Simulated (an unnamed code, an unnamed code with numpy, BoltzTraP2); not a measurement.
## What limits the mobility in CsH (invented, NiAs type)

Estimate the carrier mobilities of CsH (invented, NiAs type) from masses, dielectric constants, phonons and deformation potentials. The cell was relaxed beforehand at this level; its volume lies 5.7 % over that of the starting entry.

Method: DFT PBEsol, scalar-relativistic, plane waves, PAW, in the unnamed code.

This is a report of a sequence of runs, with most program output left out.

## (1) Set-up

Symmetry: P6_3/mmc, No. 194, hexagonal system. The conventional cell has a = 4.284 Å, b = 4.284 Å, c = 7.686 Å, α = 90.00°, β = 90.00°, γ = 120.00°. Cs has 6 H at 3.13 Å nearest. Nearest to H lie 6 Cs at 3.13 Å. Farther neighbours are not listed.

## (2) Tight relaxation

The runs that follow take small differences, which need a base closer to rest than an ordinary relaxation gives.

Input file input.yaml:

```yaml
crystal:
  lattice:
    - [4.2836901746, 0.0, 0.0]
    - [-2.1418450873, 3.7097845132, 0.0]
    - [0.0, 0.0, 7.685772845]
  atoms:
    - { symbol: Cs, position: [0.0, 0.0, 0.0] }
    - { symbol: Cs, position: [0.0, 0.0, 0.5] }
    - { symbol: H, position: [0.3333333333, 0.6666666667, 0.25] }
    - { symbol: H, position: [0.6666666667, 0.3333333333, 0.75] }
kpoints:
  mp_grid: { grid: [9, 9, 4] }
hamiltonian:
  xc: pbesol
scf:
  occupations: { method: fixed }
output:
  forces: true
  stress: true
  eigenvalues: true
relax:
  adjacent_minimum: "off"
  f_tol: 0.001
  max_steps: 60
  cell: { stress_tol: 0.01 }
```

Launch:

```sh
> dft run input.yaml --threads 2 --pin off --max-ram 5120MiB --backend cpu --events-out ev --progress --plain --runs-dir out
```

The job ended after 4.3 s (2 threads of Arm Neoverse V2, shared host; peak memory 0.39 GiB; 8.3 s of CPU time).

Little changed from the start: no atom moved by 0.005 Å and no cell edge by 0.1 %.

Numbers from this step:

```yaml
free_energy: -11203.4924 eV
pressure: 0.002123 GPa
energy_per_atom: -2800.8731 eV
volume_per_atom: 30.53 Å³
vbm_k: 0, 0.4444, 0
cbm_k: 0, 0.4444, 0
gap_on_the_ground_state_mesh: 2.156 eV
direct_gap_on_the_ground_state_mesh: 2.156 eV
```

## (3) Effective masses

The curvature is taken from levels at small steps around each extremum, in 13 directions and at two step lengths.

input.yaml, the sections that differ from step 2:

```yaml
scf:
  occupations: { method: gaussian, width: 0.01 }
  n_extra_bands: 10
output:
  eigenvalues: true
  eigenstates:
    kpoints:
      - [0.0, -0.5, 0.0]
      - [0.005454164, -0.502727082, 0.0]
      - [0.0, -0.495276556, 0.0]
      - [0.0, -0.5, 0.00978583]
      - [0.003856676, -0.498588359, 0.0]
      - [0.003856676, -0.505268318, 0.0]
      - [0.003856676, -0.501928338, 0.006919627]
      - [0.003856676, -0.501928338, -0.006919627]
      [... 204 more points cut here ...]
checkpoint:
  read: start.run
  write: ck
  compress: false
  write_wavefunctions: false
  write_every: 100000
# crystal, kpoints, hamiltonian: as in step 2
# relax: removed
```

Elapsed: 12 s, on 2 threads; peak memory 0.49 GiB.

Numbers from this step:

```yaml
gap: 2.002 eV
least_direct_gap_at_the_extrema: 2.002 eV
```

Principal masses from central differences at 0.008 and 0.03 1/Å; none where several bands meet, where no mass tensor could be fitted or where the gap at the point is too small for a parabola. Band extrema:

```
      band  point  k1    k2  k3  valleys in the zone  degeneracy  E - E_VBM (eV)  direct gap there (eV)  m1 (m_e)  m2 (m_e)  m3 (m_e)  DOS mass of one valley (m_e)  conductivity mass (m_e)  non-parabolicity (1/eV)
conduction      M   0  -0.5   0                    3           1           2.002                  2.002     0.374     0.518     0.662                         0.504                    0.491                        -
conduction      Γ   0     0   0                    1           1           2.433                  2.575     0.352     0.435     0.435                         0.405                    0.403                        -
   valence      M   0  -0.5   0                    3           1               0                  2.002     0.484     0.621     0.883                         0.643                    0.624                        -
   valence      Γ   0     0   0                    1           1         -0.1411                  2.575     0.449     0.876     0.885                         0.703                    0.667                        -
```

The refined gap is 2.002 eV, 154 meV under the value on the ground-state mesh, which misses an extremum. Spin–orbit coupling is left out, and with these heavy atoms it can move the edges and change the masses.

## (4) Deformation potentials

Levels of different cells share no zero. Differences between bands need none; single edges are taken against the potential at the nuclei and a deep semicore band.

This step: DFT PBEsol, scalar-relativistic, plane waves, PAW (unnamed code with numpy post-processing).

This step gave:

```
conduction volume potential             : 1.724 eV, from the deepest semicore band
valence volume potential                : -0.243 eV, from the deepest semicore band
longitudinal constants                  : 17.8, 17.8, 33.1 GPa, along x, y and z of the run's Cartesian frame, ions relaxed
modulus for uniform scaling (Voigt)     : 10.4 GPa
bulk modulus                            : 10.1 GPa
volume deformation potential of the gap : 1.967 eV, dE_gap/dlnV
pressure coefficient of the gap         : -194.9 meV/GPa
```

Central differences at +-0.005; hydro per unit volume strain; mean over a degenerate set; potential at the nuclei: smooth potential under a Gaussian of 0.2 Å, mean over atoms; neither reference gives absolute potentials. Deformation, by row:

```
strain        band  point  kx (Å⁻¹)  ky (Å⁻¹)  kz (Å⁻¹)  dE/d(strain), from the electrostatic potential at the nuclei (eV)  the same from the deepest semicore band (eV)  lowest branch less the mean (eV)  highest branch less the mean (eV)
 hydro  conduction      M    -0.733     0.423         0                                                              1.799                                         1.724                                 -                                  -
 hydro  conduction      Γ         0         0         0                                                             -0.236                                        -0.311                                 -                                  -
 hydro     valence      M    -0.733     0.423         0                                                             -0.168                                        -0.243                                 -                                  -
    xx  conduction      M    -0.733     0.423         0                                                              1.709                                         1.736                                 -                                  -
    xx  conduction      M         0    -0.847         0                                                              1.494                                         1.521                                 -                                  -
    xx  conduction      Γ         0         0         0                                                              1.081                                         1.108                                 -                                  -
    xx     valence      M    -0.733     0.423         0                                                             -0.529                                        -0.501                                 -                                  -
    xx     valence      M         0    -0.847         0                                                              0.115                                         0.143                                 -                                  -
    zz  conduction      M    -0.733     0.423         0                                                              2.119                                         1.842                                 -                                  -
    zz  conduction      Γ         0         0         0                                                             -2.873                                         -3.15                                 -                                  -
    zz     valence      M    -0.733     0.423         0                                                              0.124                                        -0.153                                 -                                  -
```

One per cent more volume, by uniform scaling, moves the gap of 2.00 eV by +20 meV.

## (5) Linear response at Γ

Polar scattering is set by the two dielectric constants and the longitudinal optical modes, which linear response at the zone centre gives.

This step: DFT PBEsol, scalar-relativistic, plane waves, PAW (unnamed code).

input.yaml, the sections that differ from step 3:

```yaml
scf:
  occupations: { method: fixed }
output:
  eigenvalues: true
phonons:
  method: dfpt
  dielectric: true
  rigid_motions: translations
# crystal, kpoints, hamiltonian: as in step 3
# checkpoint: removed
```

Elapsed: 79 s, on 2 threads; peak memory 1.1 GiB; 2.6 min of CPU time.

Numbers from this step:

```
CBM k       : 0.4444, 0, 0
point group : 6/mmm
```

ε∞:

```
3.26 0.00 0.00
0.00 3.26 0.00
0.00 0.00 3.39
```

ε₀ (ions relaxed, fixed cell):

```
10.32  0.00  0.00
 0.00 10.32  0.00
 0.00  0.00  9.49
```

Born charge (rows field, columns displacement) (e), principal values of the symmetric part by kind of site:

```
atom  atoms with these values    low  middle   high   mean
 Cs1                        2   1.11    1.11   1.16   1.13
  H3                        2  -1.16   -1.11  -1.11  -1.13
```

In full for Cs1:

```
1.11 0.00 0.00
0.00 1.11 0.00
0.00 0.00 1.16
```

Transverse modes. Lines of the infrared spectrum (strongest = 100):

```
position (cm⁻¹)  label  IR intensity ((D/A)^2/amu), degenerate modes summed, relative
             28    E2u                                                            0.0
             81    B2u                                                            0.0
            376    E1u                                                            100
            422    A2u                                                             54
            473    E2g                                                            0.0
            715    B1g                                                            0.0
```

No LO-TO term; unit eigenvectors of the mass-weighted matrix. The modes at Γ (shares of kinetic energy by element, %):

```
mode  frequency (cm⁻¹)  symmetry  Cs %  H %
   1               0.0         -    99    1
   2               0.0         -    99    1
   3               0.0         -    99    1
   4              27.5       E2u   100    0
   5              27.5       E2u   100    0
   6              81.1       B2u   100    0
   7             376.0       E1u     1   99
   8             376.0       E1u     1   99
   9             421.6       A2u     1   99
  10             473.0       E2g     0  100
  11             473.0       E2g     0  100
  12             714.9       B1g     0  100
```

Displacements in mode 5 (27.5 cm⁻¹), the largest set to 1:
```
Cs1  0.00 -1.00  0.00
Cs2  0.00  1.00  0.00
H3   0.00  0.00  0.00
H4   0.00  0.00  0.00
```

Displacements in mode 8 (376.0 cm⁻¹), the largest set to 1:
```
Cs1  0.00 -0.01  0.00
Cs2  0.00 -0.01  0.00
H3   0.00  1.00  0.00
H4   0.00  1.00  0.00
```

The ions raise the dielectric constant from 3.30 to 10.0, as means over the axes. At Γ itself the modes leave out the LO-TO term; with it the longitudinal polar modes lie above their transverse partners.

## (6) Models fed with these numbers

The masses and dielectric data now enter closed formulas: Feynman's polaron for polar coupling.

This step: DFT PBEsol, scalar-relativistic, plane waves, PAW (unnamed code with numpy post-processing).

This step gave:

```
electron hydrogenic level          : 66.2 meV, effective-mass donor or acceptor, conductivity mass and static constant
electron bohr radius               : 10.8 Å
Fröhlich estimate of the gap shift : -330 meV, zero-point, weak-coupling estimate
```

Isotropic Froehlich model, one effective LO mode; binding, v, w, mass and radius near 0 K, while the mobility takes v and w at 300 K. Polarons, by row:

```
 carrier  Froehlich alpha  alpha hw (meV)  Feynman binding energy (meV)     v     w  model mass v²/w² (band masses)  radius (Å)  Hellwarth mobility at 300 K (cm²/Vs)
electron             1.83             155                           159  3.17   2.7                            1.38        17.4                                  49.2
    hole             2.07             175                           180  3.21  2.66                            1.46        14.5                                  32.3
```

Polar modes alone. Electron mobility, Hellwarth polaron against temperature:

```
temperature (K)  electron mobility, Hellwarth polaron (cm²/Vs)
            100                                          13400
            150                                            735
            200                                            184
            300                                           49.2
            400                                           26.3
            500                                           18.4
            700                                           12.3
```

Polar modes alone. The hole mobility, Hellwarth polaron by temperature:

```
temperature (K)  hole mobility, Hellwarth polaron (cm²/Vs)
            100                                       8830
            150                                        484
            200                                        121
            300                                       32.3
            400                                       17.3
            500                                       12.1
            700                                       8.11
```

Formulas: α = (e²/4πε₀ħ)(1/ε∞ − 1/ε₀)√(m/2ħω) with the density-of-states mass of one valley; Feynman's variational v and w at temperature (Ōsaka), with Hellwarth's mobility on the conductivity mass; acoustic rate ∝ D² kT g(E)/C; Brooks–Herring impurities; elastic rates added at each energy, and the polar term solved with its in-scattering on Rode's ladder of energies E ± ħω; hydrogenic level 13.6 eV · m/ε₀² on the conductivity mass.

The models took:

| Property | Result |
| --- | --- |
| masses from | DFT PBEsol, scalar-relativistic, plane waves, PAW  |
| coupling from | DFT PBEsol, scalar-relativistic, plane waves, PAW  |
| ε∞ | 3.304  |
| ε static | 10.04  |
| LO energy | 84.44 meV, effective (Hellwarth-Biaggio B) |
| longitudinal modulus | 22.9 GPa |
| potential reference | deepest semicore band  |
| electron DOS mass | 0.504 m_e, one valley and band |
| electron conductivity mass | 0.491 m_e |
| electron valleys or bands | 3  |
| hole DOS mass | 0.643 m_e, one valley and band |
| hole conductivity mass | 0.624 m_e |
| hole valleys or bands | 3  |

## (7) Results

```json
{"electron polaron": "α = 1.83, binding 159 meV, Hellwarth mobility (polar modes) 49.2 cm²/Vs at 300 K", "hole polaron": "α = 2.07, binding 180 meV, Hellwarth mobility (polar modes) 32.3 cm²/Vs at 300 K", "electron hydrogenic level": "66.2 meV, effective-mass donor or acceptor, conductivity mass and static constant", "electron bohr radius": "10.8 Å", "Fröhlich estimate of the gap shift": "-330 meV, zero-point, weak-coupling estimate"}
```

What this shows: Both carriers couple with intermediate strength, and form large polarons of raised mass. No relaxation-time mobility is given for the electron: the model takes no shear part into its acoustic potential for this edge. No relaxation-time mobility is given for the hole: the acoustic potential that the model takes is near zero in the volume part and holds no shear part. The continuum model cannot tell whether a carrier traps itself on a few atoms, as holes do in many halides and oxides. These are closed-form models on parabolic, isotropic bands, good for trends. They leave out intervalley, optical deformation and piezoelectric scattering, so where polar coupling is weak the mobilities can be several times too high, for holes up to ten times. Semilocal functionals usually give gaps that are too small, and light masses that are too light along with them. Spin–orbit coupling is left out, which can shift and split bands of the heavier elements. The structure was built on a prototype and is not known to exist; its stability against other structures was not tested.

[Launcher and loader lines and one remark on files are left out of these logs.]

[Logs are printed without paths, hosts, clocks, repeated set-up lines and the standing remarks that a program may print on its own settings, such as how far it seeks lower states.]

[Hosts, paths, dates, database ids (printed as entryN), source tags and the programs' standing remarks are cut or masked in the printed files.]
